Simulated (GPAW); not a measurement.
Computed results, one entry a study.

```xyz
3
Lattice="4.454 0.000 0.000 -2.227 3.858 0.000 0.000 0.000 16.799" Properties=species:S:1:pos:R:3 subject="1T-SrCl2 monolayer: simulated STM images" method="GPAW, PAW setups; slab in vacuum (and 1 further level or step)" program="GPAW 26.7.0" settings_of_one_run="mode pw, cutoff 400 eV, PBE, k mesh (9, 9), fermi-dirac smearing, smearing width 0.05 eV, nbands 160, dipole on, probe 4.8 Å, height 3 Å, vac 7 Å, STM (-2, -1, 1.5) V" cost="3 runs, 5.5 min in all on 1 thread of Intel Xeon Platinum 8488C (Sapphire Rapids), shared host (the runs of this entry)" notes="The layer’s cell and atoms come from the relaxation; spin-orbit coupling and temperature are left out." work_function_both_faces_fermi_level_placed_in_the_gap_by_the_smearing="5.42 eV" ionisation_energy_from_the_upper_face_highest_filled_level_on_the_mesh="7.96 eV" electron_affinity_from_the_upper_face_lowest_empty_kohn_sham_level_on_the_mesh="2.20 eV" dipole_along_the_normal="-2.1e-4 e Å"
Cl    2.227    1.286    7.000
Sr    0.000    0.000    8.400
Cl    0.000    2.572    9.799
```

[Logs are printed without paths, hosts, clocks, repeated set-up lines and the standing remarks that a program may print on its own settings, such as how far it seeks lower states.]

[Hosts, paths, dates, database ids (printed as entryN), source tags and the programs' standing remarks are cut or masked in the printed files.]
